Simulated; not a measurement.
## Cu in Ru(0001), 2x2: scattering by a point defect

How strong a scatterer is Cu in Ru(0001), 2x2, and does relaxation matter?

Main program and level: unnamed code; plane-wave DFT, PBE, PAW files; ballistic transport by layer matching (Landauer), zero bias; PAW set soft_1, in the first sound run; inputs show where later runs differ.

Most raw output is cut from this account.

## (1) Set-up

The cell holds 64 atoms: 63 Ru and 1 Cu. Cell: a = 5.412 Å, b = 5.412 Å, c = 34.255 Å, α = 90.0°, β = 90.0°, γ = 120.0°. It derives from Ru. Regions: lead, 40 atoms (40 Ru); scattering region, 24 atoms (23 Ru and 1 Cu). The structure is stacked along c, and the current runs across the ab planes.

## (2) Transmission at ideal sites

The defect sits in one plane of the supercell, all atoms on ideal sites; the layers about the cell's end are the lead. The mesh across the current, 12×12, is finer than the density's, because channels open and close sharply across the zone. Energies from -0.1 to 0.1 eV in steps of 0.05 eV are too few for the program's thermal sum, so it prints no conductance; for a metal the transmission near the Fermi level serves, at a fraction of the cost.

input.yaml

```yaml
crystal:
  lattice:
    - [5.4116, 0.0, 0.0]
    - [-2.7058, 4.6865830751, 0.0]
    - [0.0, 0.0, 34.2552]
  atoms:
    - { symbol: Ru, position: [0.1666666667, 0.3333333333, 0.03125] }
    - { symbol: Ru, position: [0.1666666667, 0.8333333333, 0.03125] }
    - { symbol: Ru, position: [0.6666666667, 0.3333333333, 0.03125] }
    - { symbol: Ru, position: [0.6666666667, 0.8333333333, 0.03125] }
    - { symbol: Ru, position: [0.3333333333, 0.1666666667, 0.09375] }
    - { symbol: Ru, position: [0.3333333333, 0.6666666667, 0.09375] }
    - { symbol: Ru, position: [0.8333333333, 0.1666666667, 0.09375] }
    - { symbol: Ru, position: [0.8333333333, 0.6666666667, 0.09375] }
[... 52 atom lines left out ...]
    - { symbol: Ru, position: [0.3333333333, 0.1666666667, 0.96875] }
    - { symbol: Ru, position: [0.3333333333, 0.6666666667, 0.96875] }
    - { symbol: Ru, position: [0.8333333333, 0.1666666667, 0.96875] }
    - { symbol: Ru, position: [0.8333333333, 0.6666666667, 0.96875] }
kpoints:
  mp_grid: { grid: [5, 5, 1] }
hamiltonian:
  xc: pbe
  pseudopotentials: { kind: paw, paw: { folder: soft_1 } }
scf:
  occupations: { method: fermi_dirac, width: 0.1 }
output:
  transmission: { leads: [[0, 8]], kmesh: [12, 12], e_range: [-0.1, 0.1], de: 0.05 }
  write_potential: true
  write_density: true
  volumetric_format: npy
  elf: true
```

Command:

```
dft run input.yaml --threads 4 --pin off --max-ram 15360MiB --backend cpu --events-out ev --progress --plain --runs-dir out
```

Wall time 7.7 min (4 threads of Arm Neoverse V1, shared host); peak memory 8.1 GiB; 27 min of CPU time.

This run has no spin polarisation although its electron count is odd.

This step gave:

* free energy: -376984.6231 eV
* energy at zero smearing: -376983.5597 eV
* Fermi energy: 23.21 eV
* cell area: 25.36 Å²
* transmission per spin nearest the Fermi level: 3.602
* open channels per spin nearest the Fermi level: 5.931
* step of the lead's potential: 2.2 meV

Per spin. Table of transmission, zone mean by energy, zero at the Fermi level:

```csv
energy (eV),"transmission, zone mean"
-0.1000,3.74
-0.0500,3.72
0.0000,3.60
0.0500,3.57
0.1000,3.30
```

Per spin. The open channels, zone mean, lead by energy, zero at the Fermi level:

```csv
energy (eV),"open channels, zone mean, lead"
-0.1000,5.64
-0.0500,6.01
0.0000,5.93
0.0500,5.81
0.1000,5.22
```

Transmission over k1 and k2. At 0.0000 eV from the Fermi level.

Ten even steps from '0' (1.56) to '9' (8.97):
```
221111222002
111222111000
012433421000
112347432112
212379973212
321449994412
221237997321
121123474321
000012433421
100011122211
220022211112
321012321012
```
Columns: k1 (b1) from -0.5 to 0.417; rows upwards: k2 (b2) from -0.5 to 0.417.

Open channels over k1 and k2. At 0.0000 eV from the Fermi level.

Ten even steps from '_' (3.0) to '@' (12.0):
```
--==::....::==--==::::==
..::::::::::::::..::..::
__..::========::..__::::
....::====%%====::....==
--::::==%%@@@@%%==::::--
--==::====@@@@@@====::==
----::::==%%@@@@%%==::::
..==....::====%%====::..
__::::__..::========::..
..::..::..::::::::::::::
--==::::==--==::....::==
----..__..------..__..--
```
Columns: k1 (b1) from -0.5 to 0.417; rows upwards: k2 (b2) from -0.5 to 0.417.

ELF in the ca plane at fractional y = 0.333, with atoms of Ru and Cu within 0.2 Å of it. It is the smooth field of the valence electrons, not physical close to the nuclei.

Values, 8 rows by 16 columns, each cell a mean:
```
0.27 0.27 0.34 0.30 0.28 0.28 0.29 0.35 0.25 0.24 0.26 0.39 0.26 0.27 0.26 0.39
0.43 0.34 0.28 0.28 0.38 0.39 0.28 0.28 0.33 0.44 0.28 0.28 0.29 0.46 0.29 0.29
0.55 0.43 0.30 0.29 0.50 0.50 0.29 0.30 0.42 0.55 0.30 0.29 0.35 0.57 0.36 0.29
0.45 0.34 0.28 0.28 0.39 0.40 0.27 0.27 0.34 0.45 0.28 0.27 0.30 0.48 0.30 0.27
0.27 0.27 0.34 0.30 0.28 0.28 0.29 0.35 0.25 0.24 0.26 0.38 0.26 0.27 0.26 0.39
0.43 0.34 0.28 0.28 0.38 0.39 0.28 0.28 0.20 0.17 0.24 0.29 0.29 0.46 0.29 0.29
0.55 0.43 0.30 0.29 0.50 0.50 0.29 0.30 0.21 0.39 0.26 0.30 0.35 0.57 0.35 0.29
0.45 0.35 0.28 0.28 0.39 0.40 0.28 0.27 0.20 0.18 0.24 0.28 0.30 0.48 0.30 0.27
```
Columns run along c (16.0 Å, from fractional 0.27 to 0.73 of the cell), rows up along a (5.4 Å). Atoms in or near the plane, at fractional coordinates: Ru at (0.28, 0.17), Ru at (0.28, 0.67), Ru at (0.41, 0.17), Ru at (0.41, 0.67), Cu at (0.53, 0.17), Ru at (0.53, 0.67), Ru at (0.66, 0.17), Ru at (0.66, 0.67).

Valence density in the ca plane at fractional y = 0.333, with atoms of Ru and Cu within 0.2 Å of it. It is the smooth field of the valence electrons, not physical close to the nuclei.

Ten steps, logarithmic in the rise over the least value, from '0' (0 e/Å³) to '9' (59 e/Å³), each cell a mean:
```
00000012210000000012200000000122100000000122
00000012210000000012200000000122100000000122
13320001100023310001100123210011000133200011
35541000000245531000000255520000001355410000
46652000000256641000001356530000001466520000
35541000000145531000000245420000001355410000
12210001100012210011100022200011000122100011
00000012210000000012200000000122100000000122
00000012210000000012200000000022100000000122
13320001100023310001100012100011000133200011
35541000000245531000000257510000001355410000
46652000000256641000000379720000001466520000
35541000000145531000000157510000001355410000
12210001100012210011100011100011000122100011
```
Columns run along c (16.0 Å, from fractional 0.27 to 0.73 of the cell), rows up along a (5.4 Å). Atoms in or near the plane, at fractional coordinates: Ru at (0.28, 0.17), Ru at (0.28, 0.67), Ru at (0.41, 0.17), Ru at (0.41, 0.67), Cu at (0.53, 0.17), Ru at (0.53, 0.67), Ru at (0.66, 0.17), Ru at (0.66, 0.67).

Electrostatic potential energy in the ca plane at fractional y = 0.333, with atoms of Ru and Cu within 0.2 Å of it. With pseudopotentials it is smooth inside the atoms' cores, unlike the true potential.

Ten even steps from '0' (-70 eV) to '9' (24 eV), each cell a mean:
```
99999986689999999976799999999876799999999866
99999986689999999976799999999876899999999866
86579998899975689998899865689988999865799988
41038999999730158999999620269999998410379999
30027999999610038999999500059999998300279999
51148999999831159999999621279999998511489999
86689998899986789998899976799988999866899988
99999986689999999976799999999876799999999866
99999986689999999976799999999876899999999866
86579998899975689998899987899988999865799988
41038999999730158999999742489999998410379999
30027999999610038999999631379999998300279999
51148999999831259999999843589999998511489999
86689998899986789998899987899988999866899988
```
Columns run along c (16.0 Å, from fractional 0.27 to 0.73 of the cell; values clipped at the 3rd and 97th percentile), rows up along a (5.4 Å). Atoms in or near the plane, at fractional coordinates: Ru at (0.28, 0.17), Ru at (0.28, 0.67), Ru at (0.41, 0.17), Ru at (0.41, 0.67), Cu at (0.53, 0.17), Ru at (0.53, 0.67), Ru at (0.66, 0.17), Ru at (0.66, 0.67).

Over the solved energies the transmission per spin lies between 3.30 and 3.74, out of 5.72 channels of the lead on average (up to 6.01).

## (3) Resistance at ideal sites

This step: plane-wave DFT, PBE, PAW files; ballistic transport by layer matching (Landauer), zero bias; area resistance of the defect plane and resistivity an atomic per cent; PAW set soft_1.

Numbers from this step:

```
area resistance                                                                                 : 0.3483 fΩ m²
T over the leads' mean channel count                                                            : 0.6136
resistivity per at.% scaled from this dense plane, with the factor 3/4 for isotropic scattering : 4.881 µΩ cm
```

Averaged over the energies near the Fermi level, 61.4 % of the channels pass, which makes 0.348 fΩ m².

By hand, with T and the leads' channels N averaged over the energies near the Fermi level: RA = A (h/2e²)(1/T − 1/N) = 25.36×10⁻²⁰ m² × 12 906 Ω × (1/3.631 − 1/5.917) = 0.348 fΩ m². Per atomic per cent: RA × A / V_atom × 0.01 × 3/4 = 4.88 µΩ cm, with the host's V_atom = 13.57 Å³.

## (4) Relaxing the neighbours

The neighbours of the defect are let go while the lead's layers stay on their sites, since a lead must repeat to 0.01 Å.

This step: plane-wave DFT, PBE, PAW files; relaxation with the lead's layers held; PAW set soft_1.

input.yaml: that of step 2 with these lines changed.

```diff
@@ -77,7 +77,6 @@
   occupations: { method: fermi_dirac, width: 0.1 }
-output:
-  transmission: { leads: [[0, 8]], kmesh: [12, 12], e_range: [-0.1, 0.1], de: 0.05 }
-  write_potential: true
-  write_density: true
-  volumetric_format: npy
-  elf: true
+relax:
+  f_tol: 0.03
+  max_steps: 40
+  constraints:
+    - { sites: [0, 1, 2, 3, 4, 5, 6, 7, 8, 9, 10, 11, 12, 13, 14, 15, 16, 17, 18, 19, 44, 45, 46, 47, 48, 49, 50, 51, 52, 53, 54, 55, 56, 57, 58, 59, 60, 61, 62, 63] }
```

Wall time 7.3 min (4 threads); peak memory 8 GiB.

Step by step:

```csv
step,energy less that of the first step (eV),largest force component (eV/Å)
1,0.0000,0.3210
2,-0.0335,0.0482
3,-0.0345,0.0072
```

The atoms that moved most (Å):

```csv
atom,dx,dy,dz,length
Ru39,0.008,0.005,0.022,0.024
Ru37,-0.008,0.005,0.022,0.024
Ru38,0.000,-0.009,0.022,0.024
Ru31,0.008,0.005,-0.021,0.023
Ru29,-0.008,0.005,-0.021,0.023
Ru30,0.000,-0.010,-0.021,0.023
Ru32,0.000,0.000,0.019,0.019
Ru40,0.000,0.000,-0.018,0.018
```

This step gave:

- free energy: -376984.6578 eV
- energy at zero smearing: -376983.5990 eV

The largest force component on a free atom ends at 0.0072 eV/Å, under the tolerance of 0.03, after 3 steps.

## (5) Transmission after relaxation, relaxed yes

The transmission is solved again on the relaxed atoms.

This step: plane-wave DFT, PBE, PAW files; ballistic transport by layer matching (Landauer), zero bias; PAW set soft_1.

input.yaml

```yaml
crystal:
  lattice:
    - [5.4116, 0.0, 0.0]
    - [-2.7058, 4.6865830751, 0.0]
    - [0.0, 0.0, 34.2552]
  atoms:
    - { symbol: Ru, position: [0.1666666667, 0.3333333333, 0.03125] }
    - { symbol: Ru, position: [0.1666666667, 0.8333333333, 0.03125] }
    - { symbol: Ru, position: [0.6666666667, 0.3333333333, 0.03125] }
    - { symbol: Ru, position: [0.6666666667, 0.8333333333, 0.03125] }
    - { symbol: Ru, position: [0.3333333333, 0.1666666667, 0.09375] }
    - { symbol: Ru, position: [0.3333333333, 0.6666666667, 0.09375] }
    - { symbol: Ru, position: [0.8333333333, 0.1666666667, 0.09375] }
    - { symbol: Ru, position: [0.8333333333, 0.6666666667, 0.09375] }
[... 52 atom lines left out ...]
    - { symbol: Ru, position: [0.3333333333, 0.1666666667, 0.96875] }
    - { symbol: Ru, position: [0.3333333333, 0.6666666667, 0.96875] }
    - { symbol: Ru, position: [0.8333333333, 0.1666666667, 0.96875] }
    - { symbol: Ru, position: [0.8333333333, 0.6666666667, 0.96875] }
kpoints:
  mp_grid: { grid: [5, 5, 1] }
hamiltonian:
  xc: pbe
  pseudopotentials: { kind: paw, paw: { folder: soft_1 } }
scf:
  occupations: { method: fermi_dirac, width: 0.1 }
output:
  transmission:
    leads: [[0, 8]]
    kmesh: [10, 10]
    e_range: [-0.05, 0.05]
    de: 0.05
  write_potential: true
  write_density: true
  volumetric_format: npy
```

The job ended after 5.9 min (4 threads; peak memory 8.2 GiB).

Numbers from this step:

```
free energy                                    : -376984.6575 eV
energy at zero smearing                        : -376983.5988 eV
transmission per spin nearest the Fermi level  : 3.296
open channels per spin nearest the Fermi level : 5.28
step of the lead's potential                   : 2.1 meV
```

Per spin. Transmission, zone mean against energy, zero at the Fermi level:

```csv
energy (eV),"transmission, zone mean"
-0.0500,3.41
0.0000,3.30
0.0500,3.48
```

Transmission over k1 and k2. At 0.0000 eV from the Fermi level.

Ten even steps from '0' (0.61) to '9' (8.84):
```
2323232101
1222222100
1324642311
2226996222
3324999423
2222699622
1113246423
1001222222
2101232323
3211232112
```
Columns: k1 (b1) from -0.5 to 0.4; rows upwards: k2 (b2) from -0.5 to 0.4.

Over the solved energies the transmission per spin lies between 3.30 and 3.48, out of 5.5 channels of the lead on average (up to 6.06).

## (6) Resistance after relaxation

This step: plane-wave DFT, PBE, PAW files; ballistic transport by layer matching (Landauer), zero bias; area resistance of the defect plane and resistivity an atomic per cent; PAW set soft_1.

Numbers from this step:

* area resistance: 0.3690 fΩ m²
* T over the leads' mean channel count: 0.6173
* resistivity per at.% scaled from this dense plane, with the factor 3/4 for isotropic scattering: 5.170 µΩ cm

Averaged over the energies near the Fermi level, 61.7 % of the channels pass, which makes 0.369 fΩ m², against 0.348 on ideal sites.

## (7) Results

```yaml
share_of_channels_that_pass_rigid: 0.614
area_resistance_rigid: 0.348 fΩ m²
resistivity_per_at_from_the_area_resistance_times_3_over_4_rigid: 4.88 µΩ cm
share_of_channels_that_pass_relaxed: 0.617
area_resistance_relaxed: 0.369 fΩ m²
resistivity_per_at_from_the_area_resistance_times_3_over_4_relaxed: 5.17 µΩ cm
```

What this shows: The plane of defects adds 0.37 fΩ m². Scaled to one atomic per cent that is 6.9 µΩ cm as it stands and 5.2 with the factor 3/4 for isotropic scattering on a spherical Fermi surface; with the reflection in place of the resistance taken as linear in the density it would be 3.2. These are rough estimates of the dilute value, not bounds. One Cu in each 2x2 cell reflects 38 % of the lead's channels. The relaxed cell differs by 5.9 % in resistance; between the two runs the lead's own channel count goes from 5.92 to 5.5, so sampling may have a part in it. The defects form a dense periodic sheet that scatters coherently, unlike a dilute random alloy. T and N are means over the solved energies nearest the Fermi level.

[Logs are printed without paths, hosts, clocks, repeated set-up lines and the standing remarks that a program may print on its own settings, such as how far it seeks lower states.]

[Hosts, paths, dates, database ids (printed as entryN), source tags and the programs' standing remarks are cut or masked in the printed files.]
